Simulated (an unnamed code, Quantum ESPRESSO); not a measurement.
# AlBTe3 (Pm-3m): zone-centre phonons, part 2 of 3

Which modes does AlBTe3 (Pm-3m) have at the zone centre?

Quantum ESPRESSO 8.0 development, patched; DFT LDA, scalar-relativistic, plane waves, PseudoDojo norm-conserving pseudopotentials.

So far. Step 3 (Relaxation): Little changed from the start: no atom moved by 0.005 Å and no cell edge by 0.1 %. Step 4 (Self-consistent run for the response): The cell stands at -0.004 GPa, close enough for phonons. The relaxed cell has a = 4.808 Å (conventional setting).

The structure was built from a prototype and need not be the compound's stable phase.

**5. Zone-centre response**

At q = 0 one unit cell holds all displacements; symmetry groups them into irreducible representations that are solved one by one. With smeared occupations no response to a homogeneous field can be asked.

ph.in

```
phonons
&INPUTPH
  prefix       = 'x'
  outdir       = './tmp'
  fildyn       = 'g.dyn'
  tr2_ph       = 1.0d-18
  alpha_mix(1) = 0.4
  nmix_ph      = 8
/
0.000000000000 0.000000000000 0.000000000000
```

Command:

```bash
> OMP_NUM_THREADS=1 mpirun -n 4 ph.x -nk 4 -in ph.in > ph.out
```

Output:

```text
[banners, grids, parts of the stress and lines that vanish by symmetry left out]
[banner, memory and clock lines left out]
Program PHONON v.8.0dev

     Dynamical matrices for q-points given in input
     (   1q-points):
       N         xq(1)         xq(2)         xq(3)
       1   0.000000000   0.000000000   0.000000000

     ./tmp/x.save/

     IMPORTANT: XC functional enforced from input :
     Exchange-correlation= PW
                           (   1   4   0   0   0   0   0)
     Any further DFT definition will be discarded
     Please, verify this is what you really want

     G-vector sticks info

     Reading collected, re-writing distributed wavefunctions in ./tmp/

     Number and degeneracy of irreps per q-point
       N         xq(1)         xq(2)         xq(3)   N irreps
       1   0.000000000   0.000000000   0.000000000       5
        3   3   3   3   3

     Calculation of q =    0.0000000   0.0000000   0.0000000

     phonons

     bravais-lattice index     =            0
     lattice parameter (alat)  =       9.0866  a.u.
     unit-cell volume          =     750.2486 (a.u.)^3
     number of atoms/cell      =            5
     number of atomic types    =            3
     kinetic-energy cut-off    =      82.0000  Ry
     charge density cut-off    =     328.0000  Ry
     convergence threshold     =      1.0E-18
     beta                      =       0.4000
     number of iterations used =            8
     Exchange-correlation= PW
                           (   1   4   0   0   0   0   0)

     celldm(1)=    9.08661  celldm(2)=    0.00000  celldm(3)=    0.00000
     celldm(4)=    0.00000  celldm(5)=    0.00000  celldm(6)=    0.00000

     crystal axes: (cart. coord. in units of alat)
               a(1) = (  1.0000  0.0000  0.0000 )
               a(2) = (  0.0000  1.0000  0.0000 )
               a(3) = (  0.0000  0.0000  1.0000 )

     reciprocal axes: (cart. coord. in units 2 pi/alat)
               b(1) = (  1.0000  0.0000  0.0000 )
               b(2) = (  0.0000  1.0000  0.0000 )
               b(3) = (  0.0000  0.0000  1.0000 )

     Atoms inside the unit cell:

     Cartesian axes

     site n.  atom      mass           positions (alat units)
        1  Al     26.9815   tau(    1) = (    0.00000    0.00000    0.00000  )
        2  B      10.8100   tau(    2) = (    0.50000    0.50000    0.50000  )
        3  Te    127.6000   tau(    3) = (    0.50000    0.50000    0.00000  )
        4  Te    127.6000   tau(    4) = (    0.50000    0.00000    0.50000  )
        5  Te    127.6000   tau(    5) = (    0.00000    0.50000    0.50000  )

     Computing dynamical matrix for
                    q = (   0.0000000   0.0000000   0.0000000 )

     49 Sym.Ops. (with q -> -q+G )

     G cutoff =  685.9896  (  75037 G-vectors)     FFT grid: ( 54, 54, 54)

     number of k points=    20  Marzari-Vanderbilt smearing, width (Ry)=  0.0200
                       cart. coord. in units 2pi/alat
        k(    1) = (   0.0000000   0.0000000   0.0000000), wk =   0.0092593
        k(    2) = (   0.0000000   0.0000000   0.1666667), wk =   0.0555556
        k(    3) = (   0.0000000   0.0000000   0.3333333), wk =   0.0555556
        [... further k-points left out ...]

     PseudoPot. # 1 for Al read from file:
     ./pseudo/Al.upf
     Pseudo is Norm-conserving + core correction, Zval =  3.0
     Using radial grid of 1854 points,  6 beta functions with:
                l(1) =   0
                l(2) =   0
                l(3) =   1
                l(4) =   1
                l(5) =   2
                l(6) =   2

     PseudoPot. # 2 for B  read from file:
     ./pseudo/B.upf
     Pseudo is Norm-conserving + core correction, Zval =  3.0
     Using radial grid of 1498 points,  4 beta functions with:
                l(1) =   0
                l(2) =   0
                l(3) =   1
                l(4) =   1

     PseudoPot. # 3 for Te read from file:
     ./pseudo/Te.upf
     Pseudo is Norm-conserving + core correction, Zval = 16.0
     Using radial grid of 1278 points,  6 beta functions with:
                l(1) =   0
                l(2) =   0
                l(3) =   1
                l(4) =   1
                l(5) =   2
                l(6) =   2

     Mode symmetry, O_h (m-3m)  point group:

     Atomic displacements:
     There are    5 irreducible representations

     Representation     1      3 modes -  To be done

     Representation     2      3 modes -  To be done

     Representation     3      3 modes -  To be done

     Representation     4      3 modes -  To be done

     Representation     5      3 modes -  To be done

     Alpha used in Ewald sum =   2.8000

     Representation #   1 modes #   1   2   3

     Self-consistent Calculation

     The passes end when |ddv_scf|^2 is under  3.5E-20 (on this mesh; tr2_ph alone asks  1.0E-18)
      iter #   1   av.it.:  10.0
      thresh= 1.000E-02 alpha_mix =  0.400 |ddv_scf|^2 =  1.334E-06
      iter #   2   av.it.:  15.8
      thresh= 1.155E-04 alpha_mix =  0.400 |ddv_scf|^2 =  6.212E-08
      iter #   3   av.it.:  16.1
      thresh= 2.492E-05 alpha_mix =  0.400 |ddv_scf|^2 =  1.449E-09
      iter #   4   av.it.:  16.3
      thresh= 3.806E-06 alpha_mix =  0.400 |ddv_scf|^2 =  1.795E-10
      iter #   5   av.it.:  16.5
      thresh= 1.340E-06 alpha_mix =  0.400 |ddv_scf|^2 =  6.068E-12
      iter #   6   av.it.:  15.6
      thresh= 2.463E-07 alpha_mix =  0.400 |ddv_scf|^2 =  1.195E-13
      iter #   7   av.it.:  16.7
      thresh= 3.457E-08 alpha_mix =  0.400 |ddv_scf|^2 =  1.117E-14
      iter #   8   av.it.:  16.9
      thresh= 1.057E-08 alpha_mix =  0.400 |ddv_scf|^2 =  1.523E-16
      iter #   9   av.it.:  16.8
      thresh= 1.234E-09 alpha_mix =  0.400 |ddv_scf|^2 =  3.405E-18
      iter #  10   av.it.:  16.5
      thresh= 1.845E-10 alpha_mix =  0.400 |ddv_scf|^2 =  1.417E-19
      iter #  11   av.it.:  16.4
      thresh= 3.764E-11 alpha_mix =  0.400 |ddv_scf|^2 =  2.467E-20

     End of self-consistent calculation

     Convergence has been achieved

     Representation #   2 modes #   4   5   6

     Self-consistent Calculation

     The passes end when |ddv_scf|^2 is under  3.5E-20 (on this mesh; tr2_ph alone asks  1.0E-18)
      iter #   1   av.it.:   5.2
      thresh= 1.000E-02 alpha_mix =  0.400 |ddv_scf|^2 =  3.741E-08
      iter #   2   av.it.:  14.7
      thresh= 1.934E-05 alpha_mix =  0.400 |ddv_scf|^2 =  1.935E-09
      iter #   3   av.it.:  15.6
      thresh= 4.399E-06 alpha_mix =  0.400 |ddv_scf|^2 =  5.595E-11
[...]
End of self-consistent calculation

     Convergence has been achieved

     Representation #   3 modes #   7   8   9

     Self-consistent Calculation

     The passes end when |ddv_scf|^2 is under  3.5E-20 (on this mesh; tr2_ph alone asks  1.0E-18)
[...]
End of self-consistent calculation

     Convergence has been achieved

     Representation #   4 modes #  10  11  12

     Self-consistent Calculation

     The passes end when |ddv_scf|^2 is under  3.5E-20 (on this mesh; tr2_ph alone asks  1.0E-18)
[...]
End of self-consistent calculation

     Convergence has been achieved

     Representation #   5 modes #  13  14  15

     Self-consistent Calculation

     The passes end when |ddv_scf|^2 is under  3.5E-20 (on this mesh; tr2_ph alone asks  1.0E-18)
[...]
iter #   4   av.it.:  16.4
      thresh= 2.033E-06 alpha_mix =  0.400 |ddv_scf|^2 =  1.011E-12
      iter #   5   av.it.:  16.0
      thresh= 1.005E-07 alpha_mix =  0.400 |ddv_scf|^2 =  1.922E-13
      iter #   6   av.it.:  16.8
      thresh= 4.384E-08 alpha_mix =  0.400 |ddv_scf|^2 =  4.768E-15
      iter #   7   av.it.:  16.8
      thresh= 6.905E-09 alpha_mix =  0.400 |ddv_scf|^2 =  4.398E-17
      iter #   8   av.it.:  16.0
      thresh= 6.632E-10 alpha_mix =  0.400 |ddv_scf|^2 =  5.593E-18
      iter #   9   av.it.:  16.9
      thresh= 2.365E-10 alpha_mix =  0.400 |ddv_scf|^2 =  3.862E-20
      iter #  10   av.it.:  17.4
      thresh= 1.965E-11 alpha_mix =  0.400 |ddv_scf|^2 =  1.310E-22

     End of self-consistent calculation

     Convergence has been achieved

     Number of q in the star =    1
     List of q in the star:
          1   0.000000000   0.000000000   0.000000000

     Diagonalizing the dynamical matrix

     q = (    0.000000000   0.000000000   0.000000000 )

 **************************************************************************
     freq (    1) =      -3.127941 [THz] =    -104.336873 [cm-1]
     freq (    2) =      -3.127941 [THz] =    -104.336873 [cm-1]
     freq (    3) =      -3.127941 [THz] =    -104.336873 [cm-1]
     freq (    4) =      -0.210839 [THz] =      -7.032817 [cm-1]
     freq (    5) =      -0.210839 [THz] =      -7.032817 [cm-1]
     freq (    6) =      -0.210839 [THz] =      -7.032817 [cm-1]
     freq (    7) =       0.036673 [THz] =       1.223273 [cm-1]
     freq (    8) =       0.036673 [THz] =       1.223273 [cm-1]
     freq (    9) =       0.036673 [THz] =       1.223273 [cm-1]
     freq (   10) =       1.912361 [THz] =      63.789495 [cm-1]
     freq (   11) =       1.912361 [THz] =      63.789495 [cm-1]
     freq (   12) =       1.912361 [THz] =      63.789495 [cm-1]
     freq (   13) =       6.511282 [THz] =     217.193006 [cm-1]
     freq (   14) =       6.511282 [THz] =     217.193006 [cm-1]
     freq (   15) =       6.511282 [THz] =     217.193006 [cm-1]
 **************************************************************************

     Mode symmetry, O_h (m-3m)  point group:

     freq (   1-   3) =       -104.3  [cm-1]   --> T_1u G_15  G_4- I
     freq (   4-   6) =         -7.0  [cm-1]   --> T_2u G_25  G_5-
     freq (   7-   9) =          1.2  [cm-1]   --> T_1u G_15  G_4- I
     freq (  10-  12) =         63.8  [cm-1]   --> T_1u G_15  G_4- I
     freq (  13-  15) =        217.2  [cm-1]   --> T_1u G_15  G_4- I
```

Read from the output:

```yaml
largest_acoustic_frequency_at_the_zone_centre_before_the_sum_rule: 1.22 cm⁻¹
highest_optical_zone_centre_mode_no_lo_to_term: 217.2 cm⁻¹
lowest_optical_zone_centre_mode: -104.3 cm⁻¹
```

The acoustic modes at Γ come out as far as 1.2 cm⁻¹ from zero, where they should vanish, a small numerical error. The lowest optical mode is imaginary, 104i cm⁻¹, an instability at this level and on this k mesh.

**6. Modes with the sum rule**

A rigid shift of the crystal must cost nothing, but grids and finite bases break this; the acoustic sum rule is imposed before the matrix is diagonalised again.

dynmat.in

```
&INPUT
  fildyn = 'g.dyn'
  asr    = 'simple'
  fileig = 'dynmat.eig'
/
```

Command:

```bash
> dynmat.x -in dynmat.in > dynmat.out
```

Output:

```text
[banner, memory and clock lines left out]
Program DYNMAT v.8.0dev

     Reading Dynamical Matrix from file g.dyn
     ...Force constants read
     ...epsilon and Z* not read (not found on file)
     A direction for q was not specified:TO-LO splitting will be absent

     Polarizability (A^3 units)
     multiply by 1.000000 for Clausius-Mossotti correction (not under assume_isolated = 'mt')
         0.000000    0.000000    0.000000
         0.000000    0.000000    0.000000
         0.000000    0.000000    0.000000

     IR activities are in (D/A)^2/amu units

# mode   [cm-1]    [THz]      IR
    1   -104.34   -3.1279    0.0000
    2   -104.34   -3.1279    0.0000
    3   -104.34   -3.1279    0.0000
    4     -7.11   -0.2132    0.0000
    5     -7.11   -0.2132    0.0000
    6     -7.11   -0.2132    0.0000
    7     -0.00   -0.0000    0.0000
    8     -0.00   -0.0000    0.0000
    9      0.00    0.0000    0.0000
   10     63.78    1.9121    0.0000
   11     63.78    1.9121    0.0000
   12     63.78    1.9121    0.0000
   13    217.19    6.5113    0.0000
   14    217.19    6.5113    0.0000
   15    217.19    6.5113    0.0000

[end of the log left out, with the tail of the file of modes that dynmat.x writes under the same name]
```

Unit eigenvectors of the mass-weighted matrix after the sum rule; no LO-TO term. Modes at Γ, with each element's share of the kinetic energy (negative means imaginary):

```tsv
mode	frequency (cm⁻¹)	Al %	B %	Te %
1	-104.3	90	1	10
2	-104.3	90	1	10
3	-104.3	90	1	10
4	-7.1	0	0	100
5	-7.1	0	0	100
6	-7.1	0	0	100
7	0.0	6	3	91
8	0.0	6	3	91
9	0.0	6	3	91
10	63.8	4	28	68
11	63.8	4	28	68
12	63.8	4	28	68
13	217.2	0	69	31
14	217.2	0	69	31
15	217.2	0	69	31
```

Displacements in mode 3 (-104.3 cm⁻¹), the largest set to 1:
```
Al1  0.00  0.05  1.00
B2   0.00  0.01  0.14
Te3  0.00 -0.01 -0.01
Te4  0.00  0.00 -0.11
Te5  0.00 -0.01 -0.11
```

Displacements in mode 15 (217.2 cm⁻¹), the largest set to 1:
```
Al1  0.00  0.00 -0.01
B2   0.00  0.00  1.00
Te3  0.00  0.00 -0.18
Te4  0.00  0.00  0.05
Te5  0.00  0.00  0.05
```

The rule moves no optical mode by more than 0.1 cm⁻¹.

**7. Sum rules set otherwise: a sum rule for molecules or wires on a crystal**

This rule also removes rotations, which suits molecules and not a crystal; it is tried to see the harm.

dynmat.in

```
&INPUT
  fildyn = 'g.dyn'
  asr    = 'zero-dim'
  fileig = 'dynmat.eig'
/
```

Command:

```bash
> dynmat.x -in dynmat.in > dynmat.out
```

Output:

```text
[banner, memory and clock lines left out]
Program DYNMAT v.8.0dev

     Reading Dynamical Matrix from file g.dyn
     ...Force constants read
     ...epsilon and Z* not read (not found on file)
     Warning: this looks like a crystal, not a molecule in a box: use asr = 'crystal'
     Acoustic Sum Rule: || Z*(ASR) - Z*(orig)|| =    0.000000E+00
     Acoustic Sum Rule: ||dyn(ASR) - dyn(orig)||=    1.141821E-01
     A direction for q was not specified:TO-LO splitting will be absent

     Polarizability (A^3 units)
     multiply by 1.000000 for Clausius-Mossotti correction (not under assume_isolated = 'mt')
         0.000000    0.000000    0.000000
         0.000000    0.000000    0.000000
         0.000000    0.000000    0.000000

     IR activities are in (D/A)^2/amu units

# mode   [cm-1]    [THz]      IR
    1   -104.33   -3.1278    0.0000
    2    -78.51   -2.3537    0.0000
    3    -78.51   -2.3537    0.0000
    4     -0.00   -0.0000    0.0000
    5     -0.00   -0.0000    0.0000
    6      0.00    0.0000    0.0000
    7      0.00    0.0000    0.0000
    8      0.00    0.0000    0.0000
    9      0.00    0.0000    0.0000
   10     21.03    0.6306    0.0000
   11     21.03    0.6306    0.0000
   12     63.79    1.9123    0.0000
   13    217.20    6.5115    0.0000
   14    257.25    7.7122    0.0000
   15    257.25    7.7122    0.0000

[end of the log left out, with the tail of the file of modes that dynmat.x writes under the same name]
```

The run ended normally, but on settings that are not sound.

The fault: a sum rule for molecules or wires on a crystal; 3 optical modes are projected out to zero frequency, as if they were rotations.

For a crystal the rule has to be 'simple' or 'crystal'.

Zone-centre frequencies as printed; negative means imaginary. Modes:

```tsv
mode	frequency (cm⁻¹)
1	-104.3
2	-78.51
3	-78.51
4	0
5	0
6	0
7	0
8	0
9	0
10	21.03
11	21.03
12	63.79
13	217.2
14	257.2
15	257.2
```

(Part 2 of 3 ends here.)

[Host names and launcher messages were left out of these logs when they were recorded.]

[Logs are printed without paths, hosts, clocks, repeated set-up lines and the standing remarks that a program may print on its own settings, such as how far it seeks lower states.]

[Hosts, paths, dates, database ids (printed as entryN), source tags and the programs' standing remarks are cut or masked in the printed files.]
